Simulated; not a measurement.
# Simulated STM of Cr monolayer on Mo(100), started ferromagnetic, part 2 of 3

Aim: Tersoff-Hamann images and vacuum spectra of Cr monolayer on Mo(100), started ferromagnetic.

Plane-wave DFT, PBE, built-in PAW (the session's first sound run).

So far, work function, upper face (eV): step 2 (relaxing the slab) 3.93.

## 3. Images and spectra (continued)

The spin polarisation of the vacuum states at 4 A by energy, zero at the Fermi level:

| energy (eV) | mean over the cell | over the first top atom | over the second top atom | over Cr (atom 11) | over Mo (atom 9) |
| --- | --- | --- | --- | --- | --- |
| -1.90 | 0.541 | 0.590 | 0.590 | 0.590 | 0.496 |
| -1.70 | 0.772 | 0.805 | 0.805 | 0.805 | 0.738 |
| -1.50 | 0.761 | 0.783 | 0.783 | 0.783 | 0.741 |
| -1.30 | 0.385 | 0.354 | 0.354 | 0.354 | 0.401 |
| -1.10 | 0.413 | 0.437 | 0.437 | 0.437 | 0.378 |
| -0.90 | -0.178 | -0.201 | -0.201 | -0.201 | -0.218 |
| -0.70 | 0.609 | 0.675 | 0.675 | 0.675 | 0.532 |
| -0.50 | 0.744 | 0.805 | 0.805 | 0.805 | 0.679 |
| -0.30 | 0.806 | 0.862 | 0.862 | 0.862 | 0.746 |
| -0.10 | 0.914 | 0.947 | 0.947 | 0.947 | 0.876 |
| -0.03 | 0.840 | 0.912 | 0.912 | 0.912 | 0.759 |
| 0.03 | 0.858 | 0.906 | 0.906 | 0.906 | 0.801 |
| 0.10 | 0.784 | 0.876 | 0.876 | 0.876 | 0.673 |
| 0.30 | 0.494 | 0.681 | 0.681 | 0.681 | 0.270 |
| 0.50 | 0.373 | 0.479 | 0.479 | 0.479 | 0.240 |
| 0.70 | -0.630 | -0.601 | -0.601 | -0.601 | -0.664 |
| 0.90 | -0.747 | -0.690 | -0.690 | -0.690 | -0.804 |
| 1.10 | -0.815 | -0.774 | -0.774 | -0.774 | -0.857 |
| 1.30 | -0.294 | -0.213 | -0.213 | -0.213 | -0.397 |
| 1.50 | -0.898 | -0.873 | -0.873 | -0.873 | -0.923 |
| 1.70 | -0.898 | -0.898 | -0.898 | -0.898 | -0.898 |
| 1.90 | -0.562 | -0.592 | -0.592 | -0.592 | -0.528 |

States from -0.4 to 0 eV. The planar mean of the window's density by height over the top atom:

| height over the top atom (Å) | planar mean of the window's density (e/Å³) |
| --- | --- |
| 1.50 | 0.00555 |
| 1.75 | 0.00372 |
| 2.00 | 0.00240 |
| 2.25 | 0.00152 |
| 2.50 | 9.5e-4 |
| 2.75 | 5.9e-4 |
| 3.00 | 3.6e-4 |
| 3.25 | 2.2e-4 |
| 3.50 | 1.3e-4 |
| 3.75 | 8.1e-5 |
| 4.00 | 4.9e-5 |
| 4.25 | 2.9e-5 |
| 4.50 | 1.7e-5 |
| 4.75 | 1.0e-5 |
| 5.00 | 6.0e-6 |
| 5.25 | 3.5e-6 |
| 5.50 | 2.0e-6 |
| 5.75 | 1.2e-6 |
| 6.00 | 6.8e-7 |
| 6.25 | 3.9e-7 |
| 6.50 | 2.3e-7 |
| 6.75 | 1.3e-7 |
| 7.00 | 7.6e-8 |

Projected DOS per atom over height of the atomic layer and energy from the Fermi level. Layers: Mo2 Mo2 Mo2 Mo2 Mo2 Cr2 from below.

Ten even steps from '_' (0.16 states/eV) to '@' (2.77 states/eV), each cell a mean:
```
::++++++++++
--==++++==**
%%++****==++
##++++====##
++------==##
--::......--
++..::..::==
%%__......==
@@::..::..==
==::..::..**
==::::----@@
==--==--==++
========****
====--::++++
==++----++==
--**++**##--
--++==--==::
--++++++++..
..--------__
__--==++--__
__--====::__
__..::::..__
```
Columns: height of the atomic layer (Å) from 8.5 to 16.2 (not evenly spaced); rows upwards: energy from the Fermi level (eV) from -4.97 to 2.38.

Site moment by atom:

| atom | site moment (μB) |
| --- | --- |
| Mo1 | -0.25 |
| Mo2 | -0.25 |
| Mo3 | 0.07 |
| Mo4 | 0.07 |
| Mo5 | -0.07 |
| Mo6 | -0.07 |
| Mo7 | 0.14 |
| Mo8 | 0.14 |
| Mo9 | -0.51 |
| Mo10 | -0.51 |
| Cr11 | 2.45 |
| Cr12 | 2.45 |

Spin density in the ca plane at fractional y = 0.000, with atoms of Mo and Cr within 0.2 Å of it.

Ten even steps from '0' (-0.2 e/Å³) to '9' (3.3 e/Å³), each cell a mean:
```
00000000000000000000001574100000000000000000
00000000000000000000000121000000000000000000
00000000000000000000000000000000000000000000
00000000000000000000000000000000000000000000
00000000000000000000000000000000000000000000
00000000000000000000000000000000000000000000
00000000000000000000000000000000000000000000
00000000000000000000000000000000000000000000
00000000000000000000000000000000000000000000
00000000000000000000000111000000000000000000
00000000000000000000001342100000000000000000
00000000000000000000002695100000000000000000
```
Columns run along c (16.0 Å, from fractional 0.30 to 0.95 of the cell), rows up along a (4.5 Å). Atoms in or near the plane, at fractional coordinates: Mo at (0.34, 0.50), Mo at (0.41, 0.00), Mo at (0.47, 0.50), Mo at (0.53, 0.00), Mo at (0.60, 0.50), Cr at (0.65, 0.00).

Band density in the ca plane at fractional y = 0.000, with atoms of Mo and Cr within 0.2 Å of it.

Ten steps, logarithmic in the rise over the least value, from '0' (0.000 Å⁻³) to '9' (0.058 Å⁻³), each cell a mean:
```
21111244431111344421026897643110000000000000
22222333331112343322113564432100000000000000
33333322222222222222333333221100000000000000
45555421123333222234554332221100000000000000
46677521124454321135654332211000000000000000
45677521135554321135554332211000000000000000
46677521124554321135554332211000000000000000
45666421124444221235554332221100000000000000
34444321122332222223443332221100000000000000
23223332222112233322223443332100000000000000
22222244431112344421114776542100000000000000
11111134430011344421027998743110000000000000
```
Columns run along c (16.0 Å, from fractional 0.30 to 0.95 of the cell), rows up along a (4.5 Å). Atoms in or near the plane, at fractional coordinates: Mo at (0.34, 0.50), Mo at (0.41, 0.00), Mo at (0.47, 0.50), Mo at (0.53, 0.00), Mo at (0.60, 0.50), Cr at (0.65, 0.00).

Band density in the ca plane at fractional y = 0.000, with atoms of Mo and Cr within 0.2 Å of it.

Values in Å⁻³, 7 rows by 16 columns, each cell a mean:
```
0.01 0.01 0.04 0.02 0.01 0.04 0.03 0.01 0.17 0.10 0.01 0.00 0.00 0.00 0.00 0.00
0.03 0.04 0.02 0.01 0.02 0.02 0.01 0.01 0.03 0.02 0.00 0.00 0.00 0.00 0.00 0.00
0.09 0.16 0.02 0.02 0.05 0.01 0.01 0.05 0.02 0.01 0.00 0.00 0.00 0.00 0.00 0.00
0.09 0.17 0.02 0.03 0.05 0.01 0.02 0.05 0.02 0.01 0.00 0.00 0.00 0.00 0.00 0.00
0.08 0.12 0.02 0.01 0.04 0.01 0.01 0.04 0.02 0.01 0.00 0.00 0.00 0.00 0.00 0.00
0.02 0.03 0.03 0.01 0.01 0.02 0.02 0.01 0.04 0.02 0.01 0.00 0.00 0.00 0.00 0.00
0.01 0.01 0.04 0.02 0.01 0.04 0.04 0.01 0.28 0.15 0.01 0.00 0.00 0.00 0.00 0.00
```
Columns run along c (16.0 Å, from fractional 0.30 to 0.95 of the cell), rows up along a (4.5 Å). Atoms in or near the plane, at fractional coordinates: Mo at (0.34, 0.50), Mo at (0.41, 0.00), Mo at (0.47, 0.50), Mo at (0.53, 0.00), Mo at (0.60, 0.50), Cr at (0.65, 0.00).

By hand: a state at energy E under a flat barrier decays with κ = 0.512 √(barrier in eV) Å⁻¹. For the window at +0.05 V the mean barrier is 3.93 − (+0.03) = 3.90 eV, so κ = 1.01 Å⁻¹ for states at the zone centre; the fit gives 1.09 Å⁻¹. It is larger, as for states with momentum along the surface, which decay faster.

Over the biases and setpoints the corrugation runs from 0.016 to 0.23 Å.

## 4. Another functional: hamiltonian.xc = "r2scan"

This step: plane-wave DFT, r2SCAN, built-in PAW; Tersoff-Hamann images, but for the change named below.

The geometry is kept and the functional is r2SCAN; other changes against the main runs: but for the change named below files and cutoff 420 → 500.

File input.yaml:

```yaml
crystal:
  lattice:
    - [4.4547727215, 0.0, 0.0]
    - [0.0, 4.4547727215, 0.0]
    - [0.0, 0.0, 24.7829545455]
  atoms:
    - { symbol: Mo, position: [0.0, 0.5, 0.3429776698] }
    - { symbol: Mo, position: [0.5, 0.0, 0.3429776698] }
    - { symbol: Mo, position: [0.0, 0.0, 0.4065294145] }
    - { symbol: Mo, position: [0.5, 0.5, 0.4065294145] }
    - { symbol: Mo, position: [0.0, 0.5, 0.46991321] }
    - { symbol: Mo, position: [0.5, 0.0, 0.46991321] }
    - { symbol: Mo, position: [0.0, 0.0, 0.5334355343] }
    - { symbol: Mo, position: [0.5, 0.5, 0.5334355343] }
    - { symbol: Mo, position: [0.0, 0.5, 0.5982912109] }
    - { symbol: Mo, position: [0.5, 0.0, 0.5982912109] }
    - { symbol: Cr, position: [0.0, 0.0, 0.652089763], spin: 3.0 }
    - { symbol: Cr, position: [0.5, 0.5, 0.652089763], spin: 3.0 }
magnetization:
  spin_polarized: true
kpoints:
  mp_grid: { grid: [14, 14, 1] }
hamiltonian:
  xc: r2scan
scf:
  occupations: { method: fermi_dirac, width: 0.05 }
  convergence: { dr2_threshold: 1.0e-09 }
  n_extra_bands: 25
efield:
  axis: 3
  dipole_correction: true
  ramp_position: 0.97
  ramp_width: 0.06
output:
  band_densities: [{ e_range: [-0.4, 0] }, { e_range: [0, 0.4] }]
  write_potential: true
  write_density: true
  volumetric_format: npy
```

Command:

```
$ dft run input.yaml --threads 4 --pin off --max-ram 12288MiB --backend cpu --events-out ev --progress --plain --runs-dir out
```

It took 5.4 min on 4 threads of Intel Xeon 6975P-C (Granite Rapids), shared host; peak memory 6 GiB.

Numbers from this step:

* energy at zero smearing: -56433.0663 eV
* total moment: 2.503 μB
* work function, upper face: 3.996 eV
* work function, lower face: 3.730 eV
* dipole along the normal: -0.02912 e·Å
* decay constant at -0.4 V: 1.067 Å⁻¹
* decay constant at +0.4 V: 1.152 Å⁻¹
* step between the vacuum levels: 0.2655 eV

Tip height over the top atom over a1 and a2. Constant current at the density 3.131e-04 e/Å^3, sample bias -0.4 V.

Ten even steps from '0' (2.94 Å) to '9' (3.07 Å):
```
998653210001235689
887643211011234678
766543222222234566
554433333333333445
333333445554433333
222234566766543222
011234678887643211
001235689998653210
000235789998753200
001235689998653210
011234678887643211
222234566766543222
333333445554433333
554433333333333445
766543222222234566
887643211011234678
998653210001235689
998753200000235789
```
Columns: a1 from 0 to 0.944; rows upwards: a2 from 0 to 0.944.

Tip height over the top atom over a1 and a2. Constant current at the density 4.092e-04 e/Å^3, sample bias -0.4 V, tip polarisation 0.4 along the up spin.

Values in Å, 12 rows by 16 columns, each cell a mean:
```
3.08 3.07 3.05 3.02 2.99 2.97 2.94 2.93 2.92 2.93 2.94 2.97 3.00 3.03 3.05 3.07
3.05 3.04 3.03 3.01 2.99 2.97 2.96 2.95 2.95 2.95 2.96 2.97 2.99 3.01 3.03 3.05
3.00 3.00 3.00 2.99 2.99 2.99 2.99 2.99 2.99 2.99 2.99 2.99 2.99 2.99 3.00 3.00
2.96 2.97 2.97 2.98 2.99 3.00 3.02 3.03 3.03 3.03 3.02 3.00 2.99 2.98 2.97 2.97
2.93 2.93 2.95 2.97 3.00 3.02 3.05 3.07 3.07 3.06 3.05 3.02 2.99 2.97 2.95 2.93
2.91 2.92 2.94 2.97 3.00 3.03 3.06 3.08 3.08 3.08 3.06 3.03 3.00 2.96 2.94 2.92
2.92 2.93 2.94 2.97 3.00 3.03 3.05 3.07 3.08 3.07 3.05 3.02 2.99 2.97 2.94 2.93
2.95 2.95 2.96 2.97 2.99 3.01 3.03 3.05 3.05 3.04 3.03 3.01 2.99 2.97 2.96 2.95
2.99 2.99 2.99 2.99 2.99 2.99 3.00 3.00 3.00 3.00 3.00 2.99 2.99 2.99 2.99 2.99
3.03 3.03 3.02 3.00 2.99 2.98 2.97 2.97 2.96 2.97 2.97 2.98 2.99 3.00 3.02 3.03
3.07 3.06 3.05 3.02 2.99 2.97 2.95 2.93 2.93 2.93 2.95 2.97 3.00 3.02 3.05 3.07
3.08 3.08 3.06 3.03 3.00 2.96 2.94 2.92 2.91 2.92 2.94 2.97 3.00 3.03 3.06 3.08
```
Columns: a1 from 0 to 0.944; rows upwards: a2 from 0 to 0.944.

Tip height over the top atom over a1 and a2. Constant current at the density 3.756e-04 e/Å^3, sample bias +0.4 V.

Ten even steps from '_' (2.90 Å) to '@' (3.10 Å):
```
@@@@%%##++--::..______..::--++##%%@@
%%%%##**++--::..........::--++**##%%
####**++==----::::::::::----==++**##
++++++======------==------======++++
==------======++++++++++======------
::::::----==++**######**++==----::::
......::--++**##%%%%%%##**++--::....
____..::--++##%%@@@@@@%%##++--::..__
____..::==++##%%@@@@@@%%##++==::..__
____..::--++##%%@@@@@@%%##++--::..__
......::--++**##%%%%%%##**++--::....
::::::----==++**######**++==----::::
==------======++++++++++======------
++++++======------==------======++++
####**++==----::::::::::----==++**##
%%%%##**++--::..........::--++**##%%
@@@@%%##++--::..______..::--++##%%@@
@@@@%%##++==::..______..::==++##%%@@
```
Columns: a1 from 0 to 0.944; rows upwards: a2 from 0 to 0.944.

Tip height over the top atom over a1 and a2. Constant current at the density 4.932e-04 e/Å^3, sample bias +0.4 V, tip polarisation 0.4 along the up spin.

Ten even steps from '0' (2.87 Å) to '9' (3.12 Å):
```
998764210001246789
888654321112345688
776654332223345667
665544444444444556
444444556665544444
223345667776654332
112345688888654321
001246789998764210
001246789998764210
001246789998764210
112345688888654321
223345667776654332
444444556665544444
665544444444444556
776654332223345667
888654321112345688
998764210001246789
998764210001246789
```
Columns: a1 from 0 to 0.944; rows upwards: a2 from 0 to 0.944.

Site moment by atom:

| atom | site moment (μB) |
| --- | --- |
| Mo1 | -1.01 |
| Mo2 | -1.01 |
| Mo3 | 0.33 |
| Mo4 | 0.33 |
| Mo5 | -0.23 |
| Mo6 | -0.23 |
| Mo7 | 0.31 |
| Mo8 | 0.31 |
| Mo9 | -0.87 |
| Mo10 | -0.87 |
| Cr11 | 2.96 |
| Cr12 | 2.96 |

The work function comes to 4.00 eV, +0.07 eV from the first level.

## 5. Another functional: hamiltonian.xc = "rpbe"

This step: plane-wave DFT, RPBE, built-in PAW; Tersoff-Hamann images, but for the change named below.

The geometry is kept and the functional is RPBE; other changes against the main runs: but for the change named below files.

Edit input.yaml of step 4 so:

```diff
@@ -23,3 +23,3 @@
 hamiltonian:
-  xc: r2scan
+  xc: rpbe
 scf:
```

The job ended after 2.1 min (4 threads; peak memory 4.1 GiB; 7.8 min of CPU time).

Numbers from this step:

| Quantity | Value |
| --- | --- |
| energy at zero smearing | -56387.2986 eV |
| total moment | 3.765 μB |
| work function, upper face | 3.807 eV |
| work function, lower face | 3.741 eV |
| dipole along the normal | -0.007156 e·Å |
| decay constant at -0.4 V | 0.9918 Å⁻¹ |
| decay constant at +0.4 V | 1.085 Å⁻¹ |
| step between the vacuum levels | 0.06525 eV |

Tip height over the top atom over a1 and a2. Constant current at the density 3.653e-04 e/Å^3, sample bias -0.4 V.

Ten even steps from '0' (2.91 Å) to '9' (3.09 Å), each cell a mean:
```
999887654321000000012345678899
998876654321100000112345667889
888776544322111111122344567788
776665443332222222223334456667
555554443333333333333334445555
444443334444455555444443334444
222233334455666666655443333222
111222334566777877766543322211
001112345567888988876554321110
000012345678899999887654321000
000012345678999999987654321000
000012345678899999887654321000
000112345667889998876654321100
111122344567788888776544322111
222223334456667776665443332222
333333334445555555554443333333
555444443334444444443334444455
666655443333222222233334455666
877766543322211111222334566777
988876554321110001112345567888
999887654321000000012345678899
999987654321000000012345678999
```
Columns: a1 from 0 to 0.967; rows upwards: a2 from 0 to 0.967.

Tip height over the top atom over a1 and a2. Constant current at the density 4.828e-04 e/Å^3, sample bias -0.4 V, tip polarisation 0.4 along the up spin.

Ten even steps from '0' (2.88 Å) to '9' (3.11 Å), each cell a mean:
```
999887654321100000112345678899
998877654322110001122345677889
888776554332211111223345567788
777665544333322222333344556677
655555444444444444444444455555
444444444445555555554444444444
333333344556666766665544333333
122223345566778887766554332222
001122345677889998877654322110
000112345678899999887654321100
000012345678999999987654321000
000112345678899999887654321100
001122345677889998877654322110
111223345567788888776554332211
222333344556677777665544333322
444444444455555655555444444444
555554444444444444444444445555
766665544333333333333344556666
887766554332222122223345566778
998877654322110001122345677889
999887654321100000112345678899
999987654321000000012345678999
```
Columns: a1 from 0 to 0.967; rows upwards: a2 from 0 to 0.967.

Tip height over the top atom over a1 and a2. Constant current at the density 3.470e-04 e/Å^3, sample bias +0.4 V.

Values in Å, 12 rows by 16 columns, each cell a mean:
```
3.11 3.09 3.07 3.03 2.99 2.94 2.91 2.89 2.89 2.90 2.93 2.96 3.01 3.05 3.08 3.10
3.07 3.06 3.04 3.01 2.98 2.95 2.94 2.92 2.92 2.93 2.94 2.97 2.99 3.03 3.05 3.07
3.02 3.01 3.00 2.99 2.98 2.98 2.98 2.98 2.98 2.98 2.98 2.98 2.98 2.99 3.00 3.01
2.96 2.96 2.96 2.97 2.99 3.01 3.02 3.04 3.04 3.03 3.02 3.00 2.98 2.97 2.96 2.96
2.91 2.91 2.93 2.96 3.00 3.04 3.07 3.09 3.09 3.08 3.05 3.02 2.98 2.95 2.92 2.91
2.88 2.90 2.92 2.96 3.01 3.05 3.09 3.11 3.11 3.10 3.07 3.03 2.99 2.94 2.91 2.89
2.89 2.90 2.93 2.96 3.01 3.05 3.08 3.10 3.11 3.09 3.07 3.03 2.99 2.94 2.91 2.89
2.92 2.93 2.94 2.97 2.99 3.03 3.05 3.07 3.07 3.06 3.04 3.01 2.98 2.95 2.94 2.92
2.98 2.98 2.98 2.98 2.98 2.99 3.00 3.01 3.02 3.01 3.00 2.99 2.98 2.98 2.98 2.98
3.04 3.03 3.02 3.00 2.98 2.97 2.96 2.96 2.96 2.96 2.96 2.97 2.99 3.01 3.02 3.04
3.09 3.08 3.05 3.02 2.98 2.95 2.92 2.91 2.91 2.91 2.93 2.96 3.00 3.04 3.07 3.09
3.11 3.10 3.07 3.03 2.99 2.94 2.91 2.89 2.88 2.90 2.92 2.96 3.01 3.05 3.09 3.11
```
Columns: a1 from 0 to 0.967; rows upwards: a2 from 0 to 0.967.

(Continued in part 3 of 3.)

[Logs are printed without paths, hosts, clocks, repeated set-up lines and the standing remarks that a program may print on its own settings, such as how far it seeks lower states.]

[Hosts, paths, dates, database ids (printed as entryN), source tags and the programs' standing remarks are cut or masked in the printed files.]
